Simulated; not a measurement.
# HgO (model cell, started as zinc blende): phonon inputs changed

Aim: a phonon run on HgO (model cell, started as zinc blende) at the usual settings, then tests of other inputs against it.

Program: an electronic-structure code. Level of theory: DFT PBEsol, scalar-relativistic, plane waves, PAW. Results are calculated unless marked as measured.

The structure was built from a prototype and need not be the compound's stable phase.

### Step 1. The structure

It takes space group F-43m (No. 216, cubic). Conventional cell: a = 5.196 Å, b = 5.196 Å, c = 5.196 Å, α = 90.00°, β = 90.00°, γ = 90.00°. Hg has 4 O at 2.25 Å nearest. Nearest to O lie 4 Hg at 2.25 Å. Farther neighbours and most contacts between anions are not listed.

As a file:

```cif
data_structure
_symmetry_space_group_name_H-M 'P 1'
_symmetry_Int_Tables_number 1
_cell_length_a 3.6743
_cell_length_b 3.6743
_cell_length_c 3.6743
_cell_angle_alpha 60.000
_cell_angle_beta 60.000
_cell_angle_gamma 60.000
_cell_volume 35.08
loop_
_atom_site_label
_atom_site_type_symbol
_atom_site_fract_x
_atom_site_fract_y
_atom_site_fract_z
_atom_site_occupancy
Hg1 Hg 0.00000 0.00000 0.00000 1
O2 O 0.25000 0.25000 0.25000 1
```

### Step 2. Modes at Γ

The cell comes from relaxations at this level that are not shown. The zone centre comes first: it holds the modes that light can see, as far as symmetry allows. No field response is asked, since the mesh shows no gap.

Contents of input.yaml:

```yaml
crystal:
  lattice:
    - [0.0, 2.5981114436, 2.5981114436]
    - [2.5981114436, 0.0, 2.5981114436]
    - [2.5981114436, 2.5981114436, 0.0]
  atoms:
    - { symbol: Hg, position: [0.0, 0.0, 0.0] }
    - { symbol: O, position: [0.25, 0.25, 0.25] }
kpoints:
  mp_grid: { grid: [12, 12, 12] }
hamiltonian:
  xc: pbesol
scf:
  occupations: { method: methfessel_paxton, width: 0.15 }
output:
  eigenvalues: true
phonons:
  method: dfpt
```

Launch:

```
$ dft run input.yaml --threads 4 --pin off --max-ram 7168MiB --backend cpu --events-out ev --progress --plain --runs-dir out
```

Numbers of over 12 decimals in the logs are rounded to 6 here.

What it wrote:

```text
zone centre: on kpoints.mp_grid the ground state, and the responses unless they are solved on pairs of k-points, stand on 163 of the mesh's 1728 k-points, reduced under 8 symmetry operations, with k and −k counted as one. Each operation leaves every solved displacement unchanged or reverses it
Engine: dft, x86_64-unknown-linux-gnu
Pseudopotentials: kind: paw
Pseudopotential: Hg, paw, valence charge 20, recommended cutoff 420 eV (normal), Hg.paw
Pseudopotential: O, paw, valence charge 6, recommended cutoff 420 eV (normal), O.paw
Functional definition: PBEsol
  exchange = pbesol_x
  correlation = pbesol_c
Crystal: 2 atoms, lattice volume = 35.075 Å³
Basis set: ecut = 420 eV, 701 PW (Γ), exchange–correlation on 50×50×50 points (8 copies of the dense FFT grid, shifted against one another)
Bands: 17, of which v1, the nominal top of the filled ones, is band 13 counted from 1 (12 counted from 0)
Symmetry: 24 space group operations
k-points: 163 of 1728 (irreducible under 8 space group operations, time reversal used)
Non-local potential: Hg, projectors of the file, l = 0: 3, l = 1: 2, l = 2: 2, l = 3: 1
Non-local potential: O, projectors of the file, l = 0: 2, l = 1: 2, l = 2: 1
PAW form: soft (Blöchl's): semilocal exchange-correlation on the pseudo side does not see the compensation charge
PAW frozen core: Hg, regenerated for the run's functional, and the local potential with it (the file was generated under x = pbe(κ = 0.804, μ = 0.219515), c = pbe(β = 0.066725))
PAW frozen core: O, regenerated for the run's functional, and the local potential with it (the file was generated under x = pbe(κ = 0.804, μ = 0.219515), c = pbe(β = 0.066725))
PAW one-centre angular grid: Hg, 590 points (default); XC on 64 Gauss nodes
PAW one-centre angular grid: O, 110 points (default); XC on 64 Gauss nodes
Initial density: superposition of atomic densities (neutral atoms: chi_scale 0, normalization atom), corrected by the library's trained network
Initial wavefunctions: pseudopotential atomic-orbital guess
Functional: x = pbesol(κ = 0.804, μ = 0.123457), c = pbesol(β = 0.046)
SCF iter   1: F=—  HF=-14226.735047 eV  |F-HF|=—  |Δ(HF+E_count)|=         —  Δρ=1.57e-2  dr2=8.04e-2  ethr=1.77e-3  ⟨swp⟩=5.2  Hψ=12596  notcnv=0
preconditioner: auto → Kerker (q_TF=auto, 2.595 Å⁻¹)  [metal: Δε(μ)=0.021 eV  Ē_g=13.047 eV  σ=0.150 eV  W_gap=0.12  n_scr=14 (ndim 8)  ℏωp=26.6 eV  f_vac=0.118  D(μ)=0.21/eV (n_scr^D=0)]
SCF iter   2: F=—  HF=-14226.718040 eV  |F-HF|=—  |Δ(HF+E_count)|=   1.70e-2  S|Δr|=    0.00e0  Δρ=2.71e-3  dr2=1.18e-3  ethr=3.09e-4  ⟨swp⟩=2.0  Hψ=4593  notcnv=0
SCF iter   3: F=—  HF=-14226.718131 eV  |F-HF|=—  |Δ(HF+E_count)|=   9.00e-5  S|Δr|=    0.00e0  Δρ=1.38e-3  dr2=4.65e-4  ethr=4.53e-6  ⟨swp⟩=2.0  Hψ=3395  notcnv=0
SCF iter   4: F=—  HF=-14226.718193 eV  |F-HF|=—  |Δ(HF+E_count)|=   6.22e-5  S|Δr|=    0.00e0  Δρ=3.21e-4  dr2=6.08e-5  ethr=1.79e-6  ⟨swp⟩=1.8  Hψ=3885  notcnv=0
SCF iter   5: F=—  HF=-14226.718229 eV  |F-HF|=—  |Δ(HF+E_count)|=   3.58e-5  S|Δr|=    0.00e0  Δρ=1.14e-4  dr2=5.97e-6  ethr=2.34e-7  ⟨swp⟩=2.0  Hψ=4009  notcnv=0
SCF iter   6: F=—  HF=-14226.718236 eV  |F-HF|=—  |Δ(HF+E_count)|=   7.14e-6  S|Δr|=    0.00e0  Δρ=1.82e-5  dr2=1.25e-7  ethr=2.30e-8  ⟨swp⟩=2.0  Hψ=4017  notcnv=0
SCF iter   7: F=—  HF=-14226.718239 eV  |F-HF|=—  |Δ(HF+E_count)|=   2.86e-6  S|Δr|=    0.00e0  Δρ=6.97e-6  dr2=1.68e-8  ethr=4.79e-10  ⟨swp⟩=2.0  Hψ=4138  notcnv=0
SCF iter   8: F=—  HF=-14226.718239 eV  |F-HF|=—  |Δ(HF+E_count)|=   1.00e-8  S|Δr|=    0.00e0  Δρ=2.73e-6  dr2=2.87e-9  ethr=6.48e-11  ⟨swp⟩=2.0  Hψ=4065  notcnv=0
SCF iter   9: F=—  HF=-14226.718239 eV  |F-HF|=—  |Δ(HF+E_count)|=  7.24e-10  S|Δr|=    0.00e0  Δρ=8.37e-7  dr2=2.72e-10  ethr=1.10e-11  ⟨swp⟩=2.0  Hψ=3253  notcnv=0
SCF iter  10: F=-14226.718239 eV  HF=-14226.718239 eV  |F-HF|=1.46e-11  |Δ(HF+E_count)|=  7.64e-11  S|Δr|=    0.00e0  Δρ=1.04e-7  dr2=3.95e-12  ethr=1.00e-12  ⟨swp⟩=4.0  Hψ=12716  notcnv=0
SCF 1 converged in 10 iterations: F = -14226.718239 eV  dr2 = 3.95e-12
  greatest PAW one-centre occupation: 1.000 electrons in one spin orbital (limit 2), on the Hg atom at site 0 (counted from 0), in its partial waves of l = 0
DFPT response loops at Γ: preconditioner auto → Kerker (q_TF=auto, 2.595 Å⁻¹) (partly filled bands, converged f_vac=0.110); β = 1.00, the filter's whole step (`scf.mixing.beta` (0.50) is not read by the response loops under this deck's `scf.mixing.preconditioner`; to damp them name `kerker` or `kerker_dos`, under which they read `scf.mixing.beta`, and type it under 1.00, their step now; both keys bind the ground state too); Broyden in place of MSR1
SCF converged after 10 iterations
Stability not checked: this state was not tested for a lower state beside it, because cold or Methfessel-Paxton smearing, or corrected tetrahedra, fill the levels in a way that the test cannot read (fill_not_monotonic; see scf.lower_state_search)
Free energy (F): -14226.718239 eV
Harris-Foulkes:  -14226.718239 eV  (|F-HF|=1.46e-11)
Internal energy: -14226.718892 eV  (E = F + TS)
E sigma→0 (E₀):  -14226.718402 eV
Entropy (-TS):   0.000654 eV (0.327 meV/atom)
Fermi energy:    9.576914 eV
Step filling:    the computed levels leave a gap of 0.0000 eV = 0.0 smearing widths at the electron count; against every level under it full and every level over it empty, smearing changes F+E_penalty+E_count by +0.164 meV and its σ→0 estimate by +9.79e-4 meV
--- Per-component energies (eV) ---
  E_band       = -447.697650
  E_kinetic    = 774.185854
  E_local      = -3181.033577  (includes V_loc(G=0)·N_el)
  E_nonlocal   = 127.315054
  E_hartree    = 1330.549005
  E_xc         = -289.323270
  E_vxc        = -351.920975  (∫ρ·V_xc dr)
  E_paw        = -9952.312698  (= ΣΔE_a)
  E_vpaw       = -477.345095  (= ΣTr[D̂ρ^β])
  E_aug_tail   = 0.003146  (compensation charges beyond the density's cutoff)
  E_ewald      = -3036.466345
  E_core_change = 0.363939  (= ΣΔE_core)
  E_smearing   = 0.000654  (= −TS)
  E_closure    = 0.000000  (closes the sum)
  Σ components = -14226.718239   (vs F -14226.718239, Δ=0.00e0)
--- Band table (eV; the first three rows and the last of 163) ---
  k-point 0: bands = [... 9 lower, 4.6067, 7.6015, 9.5666, 9.5666, 9.5666, 20.9296, 20.9296, 20.9296]
  k-point 1: bands = [... 9 lower, 4.6015, 7.6152, 9.5230, 9.5230, 9.5964, 20.0817, 20.9720, 20.9720]
  k-point 2: bands = [... 9 lower, 4.5957, 7.5002, 9.3977, 9.3977, 9.8078, 18.5942, 21.0623, 21.0623]
  k-point 162: bands = [... 9 lower, 5.3099, 5.6115, 6.8592, 7.9590, 14.2069, 15.9005, 17.9701, 18.3617]
--- Phonons (Γ-DFPT): 2 representative perturbations + reference, on 163 of 1728 k-points (Σ response iterations 6) ---
  k mesh reduced under 8 symmetry operations, with k and −k counted as one. Each operation leaves every solved displacement unchanged or reverses it
  ASR residual: 5.147e-5 → 0.000e0 eV/Å²; symmetrization residual: 2.037e-6 eV/Å²
  ASR residual per site (eV/Å²): 4.07e-6 5.15e-5
  Γ frequencies (cm⁻¹): 0.00 0.00 0.00 181.24 181.24 181.24
  non-analytic LO–TO correction: not included (Born effective charges unavailable; polar crystals: no LO–TO splitting at Γ)
```

It took 3.6 s on 4 threads of AMD EPYC 9R45, shared host; peak memory 0.6 GiB.

The column dr2 measures how far the density is from self-consistency, as an energy; F and HF (Harris–Foulkes) agree once it is small.

This step gave:

| Item | Value |
| --- | --- |
| volume per atom | 17.54 Å³ |
| gap on the k-mesh | 0 eV |
| sum-rule residual before enforcement | 5.15e-5 eV/Å² |
| point group | -43m |
| highest optical mode at the zone centre (no LO-TO term) | 181.2 cm⁻¹ |
| lowest optical zone-centre mode | 181.2 cm⁻¹ |

Patterns of degenerate modes are one choice out of their space. The modes at Γ (shares of kinetic energy by element, %):

```csv
mode,frequency (cm⁻¹),symmetry,Hg %,O %
1,0.0,acoustic,93,7
2,0.0,acoustic,93,7
3,0.0,acoustic,93,7
4,181.2,T2,7,93
5,181.2,T2,7,93
6,181.2,T2,7,93
```

Displacements in mode 6 (181.2 cm⁻¹), the largest set to 1:
```
Hg1  0.00 -0.08  0.00
O2   0.00  1.00  0.00
```

Before it was imposed, the acoustic sum rule was missed by 5.1e-5 eV/Å². Small misses are needed for a sound result but don't prove that mesh and cutoff are converged. The lowest optical mode is real, 181 cm⁻¹.

### Step 3. Response at finite wavevector

Stability and thermal properties need the whole zone. Linear response on a 4×4×4 q mesh gives force constants as far as a supercell of that size would.

input.yaml, as its differences from that of step 2:

```diff
@@ -18 +18,8 @@
   method: dfpt
+  qmesh: [4, 4, 4]
+  temperatures: { t_max: 1000, t_step: 50 }
+  qpath:
+    path:
+      - [[0.0, 0.0, 0.0], [-0.5, -0.5, 0.0], [-0.375, -0.375, 0.25]]
+      - [[-0.375, 0.0, 0.375], [0.0, 0.0, 0.0], [0.0, 0.0, 0.5], [-0.5, -0.25, 0.25], [-0.5, -0.5, 0.0]]
+    npoints: 10
```

What it wrote:

```text
Warning: phonons: the dynamical matrix that this run interpolates holds no multipole term above the dipole-dipole one, and a site of this crystal is no centre of inversion, so its interpolated transverse optical and acoustic branches and sound speeds can stay off near Gamma, and the density of states and the thermodynamics with them. What a run solves at a wave vector of phonons.qpoints, Gamma apart, where the deck admits one, is free of this, and under fd what a larger phonons.supercell samples
[...]
Crystal: 2 atoms, lattice volume = 35.075 Å³
Basis set: ecut = 420 eV, 701 PW (Γ), exchange–correlation on 50×50×50 points (8 copies of the dense FFT grid, shifted against one another)
Bands: 17, of which v1, the nominal top of the filled ones, is band 13 counted from 1 (12 counted from 0)
Symmetry: 24 space group operations
k-points: 72 of 1728 (time reversal used)
[...]
SCF iter   1: F=—  HF=-14226.734987 eV  |F-HF|=—  |Δ(HF+E_count)|=         —  Δρ=1.57e-2  dr2=8.03e-2  ethr=1.77e-3  ⟨swp⟩=5.2  Hψ=5530  notcnv=0
[...]
SCF iter  10: F=-14226.718239 eV  HF=-14226.718239 eV  |F-HF|=5.46e-12  |Δ(HF+E_count)|=  8.73e-11  S|Δr|=    0.00e0  Δρ=1.08e-7  dr2=4.02e-12  ethr=1.00e-12  ⟨swp⟩=4.0  Hψ=5602  notcnv=0
SCF 1 converged in 10 iterations: F = -14226.718239 eV  dr2 = 4.02e-12
[...]
iter 1 solved again at ethr=1.27e-7 eV; its pass at ethr=3.10e-3 eV (dr2=3.30e-5 eV) is discarded
SCF iter   1: F=—  HF=-14226.718237 eV  |F-HF|=—  |Δ(HF+E_count)|=         —  Δρ=5.82e-7  dr2=9.44e-11  ethr=1.27e-7  ⟨swp⟩=3.0  Hψ=8860  notcnv=0
eigensolver tolerance schedule: the retry pair's looser diagonalisation over-reported the residual by 349398.96 of it (diagonalisation noise at an unbounded share of the residual, at the tolerance the schedule requests for it); recorded, not acted on — ethr = c·dr2/N_el stays at c = 1.0e-1
[...]
SCF iter   2: F=—  HF=-14226.718239 eV  |F-HF|=—  |Δ(HF+E_count)|=   1.86e-6  S|Δr|=    0.00e0  Δρ=5.29e-7  dr2=8.69e-11  ethr=1.00e-12  ⟨swp⟩=3.0  Hψ=2795  notcnv=0
[...]
SCF iter   4: F=-14226.718239 eV  HF=-14226.718239 eV  |F-HF|=5.46e-12  |Δ(HF+E_count)|=  3.64e-12  S|Δr|=    0.00e0  Δρ=4.31e-8  dr2=6.88e-13  ethr=1.00e-12  ⟨swp⟩=2.5  Hψ=2605  notcnv=0
SCF 2 converged in 4 iterations: F = -14226.718239 eV  dr2 = 6.88e-13
k-points: 280 of 1728 (irreducible under 4 space group operations, time reversal used)
[...]
SCF iter   5: F=-14226.718403 eV  HF=-14226.718403 eV  |F-HF|=3.64e-12  |Δ(HF+E_count)|=  5.46e-12  Δρ=1.35e-7  dr2=3.68e-12  ethr=1.00e-12  ⟨swp⟩=4.4  Hψ=14079  notcnv=0
WARN: a fill by count may have filled part of one level: at k-index 0 the highest filled band, 9.566786 eV, and the lowest empty band, 9.566786 eV, stand 8.882e-15 eV apart, within the solve's uncertainty, 1.000e-5 eV. If they are one level, whatever splits it, however little, can move the result. A smearing (`scf.occupations.method` with a `width`) well over the split that the run's distortions make, where the deck  [...]
SCF 3 converged in 5 iterations: F = -14226.718403 eV  dr2 = 3.68e-12
NSCF: frozen V_eff on 280 k-points
[...]
phonons: the run's symmetry doesn't show that the Born effective charges vanish, and it interpolates frequencies without the dipole-dipole term. In a polar insulator or semiconductor they then lack LO-TO splitting, and the branches near Gamma, sound speeds, density of states, thermodynamics and thermal conductivity can be off. Where the input admits it, phonons.dielectric: true or phonons.non_analytic_term supplies t [...]
[...]
DFPT response loops at q = (0, 0, 0) (fractional): preconditioner auto → Kerker (q_TF=auto, 2.595 Å⁻¹) (partly filled bands, converged f_vac=0.110); β = 1.00, the filter's whole step (`scf.mixing.beta` (0.50) is not read by the response loops under this deck's `scf.mixing.preconditioner`; to damp them name `kerker` or `kerker_dos`, under which they read `scf.mixing.beta`, and type it under 1.00, their step now; both keys bind the ground state too); Broyden in place of MSR1
[...]
SCF converged after 10 iterations
[...]
Free energy (F): -14226.718239 eV
[...]
Internal energy: -14226.718892 eV  (E = F + TS)
E sigma→0 (E₀):  -14226.718402 eV
Entropy (-TS):   0.000654 eV (0.327 meV/atom)
Fermi energy:    9.576914 eV
[...]
--- Band table (eV; the first three rows and the last of 72) ---
  k-point 0: bands = [... 9 lower, 4.6067, 7.6015, 9.5666, 9.5666, 9.5666, 20.9296, 20.9296, 20.9296]
  k-point 1: bands = [... 9 lower, 4.6015, 7.6152, 9.5230, 9.5230, 9.5964, 20.0817, 20.9720, 20.9720]
  k-point 2: bands = [... 9 lower, 4.5957, 7.5002, 9.3977, 9.3977, 9.8078, 18.5942, 21.0623, 21.0623]
  k-point 71: bands = [... 9 lower, 5.3099, 5.6115, 6.8592, 7.9590, 14.2069, 15.9005, 17.9701, 18.3617]
--- Phonons (Γ-DFPT): 2 representative perturbations + reference (Σ response iterations 6) ---
  ASR residual: 6.110e-5 → 0.000e0 eV/Å²; symmetrization residual: 2.026e-6 eV/Å²
  ASR residual per site (eV/Å²): 1.48e-6 6.11e-5
  Γ frequencies (cm⁻¹): 0.00 0.00 0.00 181.24 181.24 181.24
--- Phonons (arbitrary-q DFPT): 8 irreducible q on the 4×4×4 mesh ---
  q = [0.0000, 0.0000, 0.0000] (star 1, of the zone-centre solve; hermiticity 2.26e-6, symmetrization 1.07e-11): -0.00 -0.00 0.00 181.24 181.24 181.24
  q = [0.0000, 0.0000, 0.2500] (star 8, 2 solved perturbations on 936 of 1728 k-point pairs; hermiticity 1.35e-6, symmetrization 1.17e-12): 2.97 2.97 81.25 246.81 246.81 363.39
[...]
q = [0.0000, 0.2500, 0.2500] (star 6, 4 solved perturbations in 1608 linear systems a pass and spin channel, the states on 510 of 1728 k-point pairs; hermiticity 5.00e-7, symmetrization 3.31e-13): 10.30 10.30 85.38 288.70 288.70 363.39
[...]
sum rule: each row above includes the acoustic sum rule's correction from the zone centre's row sums; it moved no ω² by more than (1.02 cm⁻¹)²
  mesh force constants: q→R imaginary residual 2.06e-18; ASR residual 6.110e-5 → 0.000e0 eV/Å²; symmetrization residual 2.665e-15 eV/Å²
  interpolated dispersion: 62 rows × 6 modes
  density of states and harmonic sums: on the 20×20×20 q-mesh, interpolated from the force constants of a 4×4×4 supercell (no non-analytic term)
  largest difference from the sums on the solved wave vectors: F 8.55e-2 eV, S 9.40e-5 and C_V 8.82e-6 eV/K
  zero-point energy: 0.071108 eV/cell   skipped modes (ω ≤ 0): 59, of them read as no rigid motion or as one in doubt: 56 (1.445e-1 modes/cell left out, lowest -18.37 cm⁻¹)   left out of the sums: 2.41e-2 of the cell's modes: C_V's classical limit lies that fraction below 3 k_B per atom; for a crystal, a wire or a layer, F and S can be off by more, and a phonons.interpolated_qmesh denser along its periods is the remedy for the sampling
```

It took 91 s on 4 threads; peak memory 2.3 GiB; 5.7 min of CPU time.

This step gave:

```yaml
sum_rule_residual_before_enforcement: 6.11e-5 eV/Å²
lowest_frequency_on_the_path: -18.37 cm⁻¹
highest_frequency_on_the_path_or_at_a_solved_wavevector: 406.7 cm⁻¹
lowest_mode_on_the_q_mesh_acoustic_modes_at_gamma_apart: 2.97 cm⁻¹
```

Frequencies (cm⁻¹) solved at each irreducible wavevector; negative means imaginary. Frequencies by wavevector, by row:

```
q in reciprocal lattice units  star  mode 1  mode 2  mode 3  mode 4  mode 5  mode 6
                        0 0 0     1       0       0       0   181.2   181.2   181.2
                     0 0 0.25     8       3       3    81.2   246.8   246.8   363.4
                     0 0 -0.5     4     9.8     9.8   109.4   284.2   284.2   406.7
                  0 0.25 0.25     6    10.3    10.3    85.4   288.7   288.7   363.4
                  0 0.25 -0.5    24    14.5    35.1   108.1   318.4   340.1   394.1
                 0 0.25 -0.25    12     8.3    38.5   101.2   287.8   335.8   387.8
                  0 -0.5 -0.5     3    19.6    19.6   117.2   345.6   345.6   396.3
              0.25 -0.5 -0.25     6    31.4    35.6   111.2   350.2   356.4   389.5
```

Symmetry leaves 8 wavevectors to solve. The lowest mode among them, the acoustic zeros apart, lies at q = (0, 0, 0.25) and is real, 3.0 cm⁻¹. Between them the interpolated path dips to 18i cm⁻¹.

(Continued in part 2 of 2.)

[Logs are printed without paths, hosts, clocks, repeated set-up lines and the standing remarks that a program may print on its own settings, such as how far it seeks lower states.]

[Hosts, paths, dates, database ids (printed as entryN), source tags and the programs' standing remarks are cut or masked in the printed files.]
